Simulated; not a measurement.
# Stack of 1T-IrSe2 under WSi2P4, shifted by a third of the diagonal in a perpendicular field

Wanted: the out-of-plane response of the stack of 1T-IrSe2 under WSi2P4, shifted by a third of the diagonal. A positive field points along +c.

Calculated with an electronic-structure code; plane-wave DFT, PBE-D3(BJ), built-in PAW.

Report form: the programs' logs are mostly left out.

### 1. The starting structure

The cell holds 10 atoms: 2 Se, 1 Ir, 4 P, 2 Si and 1 W. Cell: a = 3.520 Å, b = 3.520 Å, c = 59.968 Å, α = 90.0°, β = 90.0°, γ = 120.0°. Regions: layer 1: 1T-IrSe2, 3 atoms (2 Se and 1 Ir); layer 2: WSi2P4, 7 atoms (4 P, 2 Si and 1 W). Vacuum lies along c.

### 2. Relaxation

The starting cell is a guess, so the in-plane lattice and the atoms are relaxed first, with the slab cut off from its images along the normal.

File input.yaml:

```yaml
crystal:
  lattice:
    - [3.5201035, 0.0, 0.0]
    - [-1.76005175, 3.048499055, 0.0]
    - [0.0, 0.0, 59.9682531193]
  atoms:
    - { symbol: Se, position: [0.6666666667, 0.3333333333, 0.3793673955] }
    - { symbol: Ir, position: [0.0, 0.0, 0.4027731334], spin: 1.0 }
    - { symbol: Se, position: [0.3333333333, 0.6666666667, 0.4261788713] }
    - { symbol: P, position: [0.3333333333, 0.6666666667, 0.4787066645] }
    - { symbol: Si, position: [0.6666666667, 0.3333333333, 0.4894529796] }
    - { symbol: P, position: [0.6666666667, 0.3333333333, 0.5246382633] }
    - { symbol: W, position: [0.3333333333, 0.6666666667, 0.5496696345] }
    - { symbol: P, position: [0.6666666667, 0.3333333333, 0.5747010058] }
    - { symbol: Si, position: [0.6666666667, 0.3333333333, 0.6098862895] }
    - { symbol: P, position: [0.3333333333, 0.6666666667, 0.6206326045] }
  periodic: [true, true, false]
magnetization:
  spin_polarized: true
kpoints:
  mp_grid: { grid: [12, 12, 1] }
hamiltonian:
  xc: pbe
  dispersion: d3bj
scf:
  occupations: { method: fermi_dirac, width: 0.05 }
  convergence: { dr2_threshold: 1.0e-09 }
relax:
  f_tol: 0.004
  max_steps: 90
  cell: {}
output:
  write_potential: true
  write_density: true
  volumetric_format: npy
```

The run is started by

```bash
$ dft run input.yaml --threads 4 --pin off --max-ram 12288MiB --backend cpu --events-out ev --progress --plain --runs-dir out
```

Elapsed: 8 min, on 4 threads of Intel Xeon Platinum 8488C (Sapphire Rapids), shared host; peak memory 2.1 GiB; 32 min of CPU time.

The steps of the relaxation:

```tsv
step	energy less that of the first step (eV)	largest force component (eV/Å)	volume (Å³)
1	0.0000	3.7160	643.52
2	-1.3656	1.1044	639.14
3	-1.5968	0.3255	636.10
4	-1.6903	0.1336	636.15
5	-1.7355	0.1264	627.47
6	-1.7450	0.0898	624.26
7	-1.7442	0.1993	625.44
8	-1.7467	0.0093	625.15
9	-1.7470	0.0058	624.93
10	-1.7470	0.0170	625.07
11	-1.7470	0.0003	625.08
12*	-1.7461	0.0004	625.08
```

Relaxation steps marked * repeat the geometry before them on a plane-wave basis chosen anew for their cell, so energy and pressure can jump there. Relaxation step 7 was tried and not accepted.

Forces are held to the 6 operations that the run works with; a distortion that breaks them can't arise in this run.

```tsv
cell as run	before	after	change
a (Å)	3.520	3.469	-1.4 %
b (Å)	3.520	3.469	-1.4 %
```

The atoms that moved most (Å, along periodic axes as changes of fractional coordinates times the final cell, across vacuum about the mean position):

```tsv
atom	dx	dy	dz	length
P10	0.000	0.000	0.687	0.687
Se1	0.000	0.000	-0.685	0.685
Ir2	0.000	0.000	-0.594	0.594
Se3	0.000	0.000	-0.574	0.574
P6	0.000	0.000	0.351	0.351
Si9	0.000	0.000	0.311	0.311
W7	0.000	0.000	0.264	0.264
Si5	0.000	0.000	0.218	0.218
```

Numbers from this step:

- energy at zero smearing: -37558.4424 eV

The lattice constant a goes from 3.520 to 3.469 Å.

### 3. Single point, field 0, start network

A sawtooth potential applies the field, turning back in the middle of the vacuum. With the dipole correction the typed value is the field outside the slab. The induced dipole is small, so the SCF threshold is tight.

The cell differs from the one that the last finished run ended in (c 59.968 → 33.840 Å).

File input.yaml:

```yaml
crystal:
  lattice:
    - [3.4692864319, 0.0, 0.0]
    - [-1.7346432159, 3.004490183, 0.0]
    - [0.0, 0.0, 33.8399994131]
  atoms:
    - { symbol: Se, position: [0.6666666667, 0.3333333333, 0.2659574514] }
    - { symbol: Ir, position: [0.0, 0.0, 0.3101198083] }
    - { symbol: Se, position: [0.3333333333, 0.6666666667, 0.3521717497] }
    - { symbol: P, position: [0.3333333333, 0.6666666667, 0.4576108977] }
    - { symbol: Si, position: [0.6666666667, 0.3333333333, 0.4877286167] }
    - { symbol: P, position: [0.6666666667, 0.3333333333, 0.5539889802] }
    - { symbol: W, position: [0.3333333333, 0.6666666667, 0.5957998636] }
    - { symbol: P, position: [0.6666666667, 0.3333333333, 0.6376218052] }
    - { symbol: Si, position: [0.6666666667, 0.3333333333, 0.7038780303] }
    - { symbol: P, position: [0.3333333333, 0.6666666667, 0.7340425486] }
kpoints:
  mp_grid: { grid: [18, 18, 1] }
  band_path:
    path: [[0, 0, 0], [0.5, 0, 0], [0.33333333, 0.33333333, 0], [0, 0, 0]]
    npoints: 16
hamiltonian:
  xc: pbe
  dispersion: d3bj
scf:
  occupations: { method: fermi_dirac, width: 0.02585 }
  convergence: { dr2_threshold: 1.0e-10 }
efield:
  axis: 3
  dipole_correction: true
  ramp_position: 0.97
  ramp_width: 0.06
  amplitude: 0
output:
  dos: { projected: true, e_range: [-6, 5] }
  bader: true
  write_potential: true
  write_density: true
  volumetric_format: npy
  elf: true
```

Elapsed: 57 s, on 4 threads; peak memory 1.4 GiB; 3.8 min of CPU time.

This step gave:

| Property | Result |
| --- | --- |
| energy at zero smearing | -37558.4434 eV |
| work function, upper face | 4.868 eV |
| work function, lower face | 5.171 eV |
| dipole along the normal | 0.01746 e·Å |
| step between the vacuum levels | -0.3031 eV |

Running mean over a fixed 2.7 Å (it still follows the layers) of the planar mean; the ramp of the sawtooth is left out. The electron's electrostatic potential energy less the Fermi level by z:

```tsv
z (Å)	electron's electrostatic potential energy less the Fermi level (eV)
4	5.17
5	5.17
6	5.12
7	4.25
8	0.909
9	-4.05
10	-8.43
11	-8.48
12	-4.07
13	0.740
14	1.09
15	-4.49
16	-8.47
17	-6.08
18	-5.02
19	-8.29
20	-10.8
21	-9.91
22	-5.12
23	-5.56
24	-8.17
25	-6.29
26	-0.158
27	4.33
28	4.84
29	4.87
30	4.87
```

The density of states has structure finer than the step of the table below, so its rows give means over 0.25 eV, whole bins alone (the curve runs from -6 to 1.99 eV). Peaks (eV: height): -5.420: 11.5, -4.510: 16.3, -3.820: 11.2, -2.860: 11.2, -2.360: 11.4, -2.220: 14.5, -1.920: 13.9.

The density of states by energy, zero at the Fermi level; means over each step:

energy (eV), density of states (states/eV a cell) and a bar:
```
    -5.75        5.9 ##################
    -5.50        7.0 #####################
    -5.25        7.2 ######################
    -5.00        7.4 #######################
    -4.75        5.1 ###############
    -4.50        9.3 #############################
    -4.25        6.0 ##################
    -4.00        6.7 ####################
    -3.75        6.1 ##################
    -3.50        5.3 ################
    -3.25        6.8 #####################
    -3.00        7.9 ########################
    -2.75        8.7 ###########################
    -2.50        7.5 #######################
    -2.25        9.6 ##############################
    -2.00        7.8 ########################
    -1.75        6.7 ####################
    -1.50        6.0 ##################
    -1.25        6.7 #####################
    -1.00        2.7 #######
    -0.75        3.5 ##########
    -0.50        3.1 #########
    -0.25        4.2 ############
     0.00        5.5 ################
     0.25        1.2 ###
     0.50        0.4 
     0.75        0.9 #
     1.00        2.7 #######
     1.25        4.3 #############
     1.50        6.9 #####################
     1.75        7.8 ########################
```

Projected DOS per atom over height of the atomic layer and energy from the Fermi level. Layers: Se Ir Se P Si P W P Si P from below.

Values in states/eV, 22 rows by 10 columns, each cell a mean:
```
0.57 0.93 0.60 0.53 0.62 0.47 1.59 0.51 0.63 0.56
0.16 0.27 0.16 0.54 0.61 0.36 2.49 0.36 0.61 0.55
0.01 0.01 0.00 0.34 0.44 0.15 0.92 0.14 0.39 0.30
0.00 0.00 0.00 0.05 0.08 0.05 0.54 0.04 0.07 0.04
0.08 0.05 0.08 0.00 0.00 0.00 0.15 0.00 0.00 0.00
1.57 2.15 1.32 0.03 0.02 0.02 0.02 0.00 0.00 0.00
0.58 2.19 0.51 0.03 0.01 0.01 0.08 0.01 0.00 0.01
0.23 1.75 0.22 0.10 0.03 0.08 0.79 0.06 0.03 0.06
0.45 0.92 0.55 0.16 0.05 0.25 1.40 0.26 0.06 0.18
0.59 1.44 0.65 0.46 0.14 0.49 1.54 0.48 0.13 0.43
0.78 1.58 0.52 0.93 0.22 0.69 0.73 0.69 0.19 0.87
0.49 0.78 0.44 1.11 0.30 0.86 1.28 0.98 0.34 1.61
0.89 1.23 0.62 0.65 0.24 0.84 1.07 0.80 0.26 0.77
0.65 0.93 0.57 1.22 0.44 1.02 1.19 1.00 0.45 1.07
0.39 0.61 0.33 0.86 0.47 0.71 0.82 0.70 0.48 0.82
0.53 0.72 0.42 0.67 0.45 0.52 0.77 0.51 0.44 0.63
0.82 1.04 0.76 0.58 0.49 0.48 0.73 0.48 0.48 0.54
1.10 2.29 1.31 0.44 0.35 0.35 0.54 0.33 0.35 0.41
0.68 1.59 0.74 0.44 0.38 0.49 0.70 0.49 0.38 0.42
1.28 1.48 1.30 0.40 0.40 0.77 0.77 0.80 0.40 0.37
0.74 1.01 0.88 0.45 0.48 0.87 0.51 0.86 0.50 0.48
0.34 0.49 0.54 0.57 0.57 0.74 0.65 0.73 0.54 0.49
```
Columns: height of the atomic layer (Å) from 9 to 24.8 (not evenly spaced); rows upwards: energy from the Fermi level (eV) from -5.96 to 1.96.

Electronic bands along the path, in eV, zero at the Fermi level:

```tsv
point	band 43	band 44	band 45	band 46	band 47	band 48	band 49	band 50
Γ	-1.11	-0.51	-0.01	-0.01	2.19	2.19	2.45	2.45
halfway	-1.34	-1.18	0.00	0.11	1.28	1.46	1.85	2.12
M	-1.74	-1.35	-1.01	-0.59	0.86	0.96	1.53	1.62
halfway	-1.32	-0.98	-0.60	-0.39	0.88	1.30	1.70	2.02
K	-1.40	-0.46	-0.30	-0.22	0.36	1.19	1.24	2.00
halfway	-1.43	-1.29	-0.10	0.04	1.50	1.71	1.78	2.05
Γ	-1.11	-0.51	-0.01	-0.01	2.19	2.19	2.45	2.45
```

Valence density in the ca plane at fractional y = 0.333, with atoms of Se and Si and P within 0.2 Å of it. It is the smooth field of the valence electrons, not physical close to the nuclei.

Values in e/Å³, 5 rows by 16 columns, each cell a mean:
```
 0  0  0  2  0  0  0  0  0  0  0  0  0  1  0  1
 0  0  1 19  1  0  0  0  0  0  0  0  1  0  0  0
 0  0  0  3  0  0  0  0  0  0  0  0  0  1  0  1
 0  0  0  0  0  1  0  0  0  0  0  0  0  0  0  0
 0  0  0  0  0  1  0  0  0  0  0  0  0  0  0  0
```
Columns run along c (16.0 Å, from fractional 0.17 to 0.64 of the cell), rows up along a (3.5 Å). Atoms in or near the plane, at fractional coordinates: Se at (0.27, 0.67), Si at (0.49, 0.67), P at (0.55, 0.67), P at (0.64, 0.67).

ELF in the ca plane at fractional y = 0.333, with atoms of Se and Si and P within 0.2 Å of it. It is the smooth field of the valence electrons, not physical close to the nuclei.

Values, 5 rows by 16 columns, each cell a mean:
```
0.00 0.00 0.00 0.00 0.03 0.37 0.79 0.70 0.44 0.21 0.26 0.10 0.07 0.41 0.66 0.57
0.00 0.00 0.00 0.00 0.06 0.56 0.86 0.37 0.48 0.07 0.03 0.01 0.02 0.19 0.31 0.65
0.00 0.00 0.00 0.00 0.03 0.39 0.80 0.69 0.45 0.20 0.24 0.09 0.07 0.39 0.63 0.58
0.00 0.00 0.00 0.00 0.00 0.05 0.26 0.39 0.32 0.40 0.65 0.36 0.25 0.68 0.67 0.28
0.00 0.00 0.00 0.00 0.00 0.04 0.22 0.36 0.32 0.40 0.67 0.38 0.26 0.68 0.65 0.26
```
Columns run along c (16.0 Å, from fractional 0.05 to 0.52 of the cell), rows up along a (3.5 Å). Atoms in or near the plane, at fractional coordinates: Se at (0.27, 0.67), Si at (0.49, 0.67).

Electrostatic potential energy in the ca plane at fractional y = 0.333, with atoms of Se and Si and P within 0.2 Å of it. With pseudopotentials it is smooth inside the atoms' cores, unlike the true potential.

Ten even steps from '0' (-25 eV) to '9' (8 eV), each cell a mean:
```
99999999999999999974346888888899999998754467
99999999999999999833423789999999999998610016
99999999999999999725652699999999999998400004
99999999999999999724542799999999999998400005
99999999999999999852225888999999999998631137
99999999999999999987667777888899999988776678
99999999999999999999888656766789999987678889
99999999999999999999987655665689999986678899
99999999999999999998888767777789999987777788
```
Columns run along c (16.0 Å, from fractional 0.05 to 0.52 of the cell; values clipped at the 3rd and 97th percentile), rows up along a (3.5 Å). Atoms in or near the plane, at fractional coordinates: Se at (0.27, 0.67), Si at (0.49, 0.67).

The work function of the upper face is 4.87 eV.

### 4. Atoms held, field 0.05 V/Å

input.yaml, as its differences from that of step 3:

```diff
@@ -32,6 +32,4 @@
   ramp_width: 0.06
-  amplitude: 0
+  amplitude: 0.05
 output:
-  dos: { projected: true, e_range: [-6, 5] }
-  bader: true
   write_potential: true
@@ -39,2 +37 @@
   volumetric_format: npy
-  elf: true
```

Wall time 35 s (4 threads); peak memory 1.3 GiB; 2.3 min of CPU time.

The dipole is 0.0668 e·Å, 0.0493 e·Å from its value without field.

### 5. Single point, field -0.05 V/Å

input.yaml, as its differences from that of step 4:

```diff
@@ -32,3 +32,3 @@
   ramp_width: 0.06
-  amplitude: 0.05
+  amplitude: -0.05
 output:
```

It took 35 s on 4 threads; peak memory 1.3 GiB; 2.3 min of CPU time.

The dipole is -0.0318 e·Å, -0.0493 e·Å from its value without field.

### 6. Single point, field 0.1 V/Å

input.yaml, as its differences from that of step 5:

```diff
@@ -30,5 +30,5 @@
   dipole_correction: true
-  ramp_position: 0.97
-  ramp_width: 0.06
-  amplitude: -0.05
+  ramp_position: 0.9637
+  ramp_width: 0.0689
+  amplitude: 0.1
 output:
```

It took 35 s on 4 threads; peak memory 1.3 GiB.

The dipole is 0.116 e·Å, 0.0988 e·Å from its value without field.

### 7. Single point, field 0.2 V/Å

input.yaml, as its differences from that of step 6:

```diff
@@ -32,3 +32,3 @@
   ramp_width: 0.0689
-  amplitude: 0.1
+  amplitude: 0.2
 output:
```

It took 37 s on 4 threads; peak memory 1.3 GiB.

The dipole is 0.215 e·Å, 0.198 e·Å from its value without field.

### 8. Atoms held, field 0.3 V/Å

input.yaml, as its differences from that of step 7:

```diff
@@ -30,6 +30,8 @@
   dipole_correction: true
-  ramp_position: 0.9637
-  ramp_width: 0.0689
-  amplitude: 0.2
+  ramp_position: 0.9615
+  ramp_width: 0.0731
+  amplitude: 0.3
 output:
+  dos: { projected: true, e_range: [-6, 5] }
+  bader: true
   write_potential: true
@@ -37 +39,2 @@
   volumetric_format: npy
+  elf: true
```

Wall time 58 s (4 threads); peak memory 1.4 GiB; 3.8 min of CPU time.

The dipole is 0.315 e·Å, 0.298 e·Å from its value without field.

### 9. Response, atoms held

This step: plane-wave DFT, PBE-D3(BJ), built-in PAW; response to a field along the normal, atoms held.

The dipoles give the slope, and the difference of two potentials shows where the field is screened.

This step gave:

```yaml
equivalent_conductor_thickness_p_eps_0ae: 17.13 Å
distance_between_the_outer_atoms: 15.84 Å
```

Table of dipole of the cell by applied field:

```tsv
applied field (V/Å)	dipole of the cell (e·Å)
-0.050	-0.0318
0.000	0.0175
0.050	0.0668
0.100	0.116
0.200	0.215
0.300	0.315
```

Local field over the applied field, running mean. From the potentials at -0.05 and 0.05 V/Å; running mean over 2.5 Å. Local field over applied field against z:

```tsv
z (Å)	local field over applied field
5	0.994
6	0.955
7	0.768
8	0.423
9	0.120
10	0.0217
11	0.0174
12	0.0605
13	0.184
14	0.222
15	0.121
16	0.0422
17	0.0584
18	0.0733
19	0.0508
20	0.0320
21	0.0473
22	0.0807
23	0.0921
24	0.0704
25	0.164
26	0.493
27	0.825
28	0.971
29	0.997
```

The induced electron density oscillates, so the rows of the table below give means over windows of 1 Å about each position, cut where the curve ends. Its maxima inside the range that stand out by 2 % of the span (Å: e/Å³ per V/Å): 7.9: 0.00362, 10.9: 4.2e-4, 12.0: 1.7e-4, 14.5: 0.00174, 15.8: 4.8e-4, 17.5: 2.5e-4, 18.6: 7.5e-4, 19.7: -9.0e-6, 20.9: 3.2e-4, 22.3: -9.0e-6, 23.7: 0.00156, 25.0: -5.1e-4. Its minima: 10.0: -8.3e-4, 11.4: -4.0e-4, 12.8: -0.00199, 15.4: 2.6e-4, 16.6: -0.00105, 18.0: -1.0e-4, 19.3: -3.0e-4, 20.0: -2.1e-4, 21.6: -8.8e-4, 22.8: -5.2e-4, 24.5: -8.6e-4, 25.9: -0.00363.

Electrons, planar mean, per unit field. Table of induced electron density by z; means over each step:

```tsv
z (Å)	induced electron density (e/Å³ per V/Å)
5	3.3e-5
6	2.5e-4
7	0.00147
8	0.00299
9	7.9e-4
10	-2.2e-4
11	1.1e-4
12	-1.9e-4
13	-0.00154
14	7.4e-4
15	9.3e-4
16	3.2e-5
17	-4.0e-4
18	1.1e-4
19	2.3e-4
20	-6.0e-5
21	3.9e-5
22	-3.9e-4
23	-4.9e-5
24	5.6e-4
25	-0.00104
26	-0.00314
27	-0.00108
28	-1.6e-4
29	-1.8e-5
```

By hand: between -0.05 and 0.05 V/Å the dipole changes by 0.09861 e·Å, a slope of 0.9861 e·Å²/V. A perfect conductor of thickness t has p = ε₀AEt, so t = 180.95 × 0.9861 / 10.423 = 17.12 Å (e/ε₀ = 180.95 V·Å, A in Å²).

The induced dipole is that of a conductor 17.13 Å thick.

### 10. Varying the input

This step: plane-wave DFT, PBE-D3(BJ), built-in PAW.

A run with a changed input: it repeats the earlier run at 0.05 V/Å with scf.lower_state_search to off, scf.occupations.method from fermi_dirac to gaussian and scf.occupations.width from 0.02585 to 0.05.

input.yaml, as its differences from that of step 8:

```diff
@@ -25,4 +25,5 @@
 scf:
-  occupations: { method: fermi_dirac, width: 0.02585 }
+  occupations: { method: gaussian, width: 0.05 }
   convergence: { dr2_threshold: 1.0e-10 }
+  lower_state_search: "off"
 efield:
@@ -30,8 +31,6 @@
   dipole_correction: true
-  ramp_position: 0.9615
-  ramp_width: 0.0731
-  amplitude: 0.3
+  ramp_position: 0.97
+  ramp_width: 0.06
+  amplitude: 0.05
 output:
-  dos: { projected: true, e_range: [-6, 5] }
-  bader: true
   write_potential: true
@@ -39,2 +38 @@
   volumetric_format: npy
-  elf: true
```

Elapsed: 34 s, on 4 threads; peak memory 1.3 GiB.

Numbers from this step:

* energy at zero smearing: -37558.4453 eV
* dipole along the normal: 0.06727 e·Å

The electronic bands at the labelled points (eV, zero at the Fermi level):

```tsv
point	band 43	band 44	band 45	band 46	band 47	band 48	band 49	band 50
Γ	-1.09	-0.48	-0.01	-0.01	2.22	2.22	2.48	2.48
halfway	-1.33	-1.16	0.00	0.11	1.31	1.50	1.85	2.15
M	-1.73	-1.31	-1.00	-0.58	0.90	1.01	1.57	1.66
halfway	-1.32	-0.94	-0.60	-0.38	0.91	1.34	1.74	2.02
K	-1.37	-0.42	-0.30	-0.22	0.40	1.23	1.28	2.04
halfway	-1.42	-1.26	-0.10	0.04	1.53	1.73	1.80	2.09
Γ	-1.09	-0.48	-0.01	-0.01	2.22	2.22	2.48	2.48
```

```tsv
quantity	this run	earlier run	difference
dipole along the normal (e·Å)	0.06727	0.06680	4.7e-4
```

It moves by +0.000471 e·Å.

Of the bands kept, 2 cross the Fermi level on this path.

### 11. The same run with other settings

An input spoilt on purpose, to show how the run answers: it repeats the earlier run at 0.05 V/Å with efield.axis from 3 to 2, and scf.max_iter set to 75.

input.yaml, as its differences from that of step 10:

```diff
@@ -25,7 +25,7 @@
 scf:
-  occupations: { method: gaussian, width: 0.05 }
+  occupations: { method: fermi_dirac, width: 0.02585 }
   convergence: { dr2_threshold: 1.0e-10 }
-  lower_state_search: "off"
+  max_iter: 75
 efield:
-  axis: 3
+  axis: 2
   dipole_correction: true
```

Wall time 0.5 s (4 threads); peak memory 0.96 GiB.

The program refused the input before any cycle.

The program's message: “Error: efield: ion 1 (Ir) at fractional coordinate 0.0000 along the field axis lies inside the sawtooth ramp with 2 of the planes that the density is read on at each end, [0.8867, 0.1133] — the ramp m …”

The fault put into the input: the field along an axis without vacuum.

### 12. Results

```yaml
gap_without_field: none
work_function_upper_face: 4.87 eV
step_between_the_vacuum_levels: -0.303 eV
equivalent_conductor_thickness_atoms_held: 17.1 Å
```

What this shows: The induced dipole equals that of a perfect conductor 17.13 Å thick, while the outer atoms lie 15.84 Å apart. The two faces differ: the vacuum level above lies 0.30 eV lower than the one below. There is no gap over 0.03 eV, with or without the field. The first relaxation ran with spin and lost its moment, and the later runs have none; other magnetic states were not tried. Spin-orbit coupling is left out, which matters for the bands of elements this heavy. The outer anions sit over the metal atoms, one of several polytypes of such layers and not the lowest for every compound.

[Logs are printed without paths, hosts, clocks, repeated set-up lines and the standing remarks that a program may print on its own settings, such as how far it seeks lower states.]

[Hosts, paths, dates, database ids (printed as entryN), source tags and the programs' standing remarks are cut or masked in the printed files.]

[Maps of the electrostatic potential energy from the program leave out the sawtooth potential of an applied field or a dipole correction, so their vacuum need not be flat; planar profiles and work functions include it.]
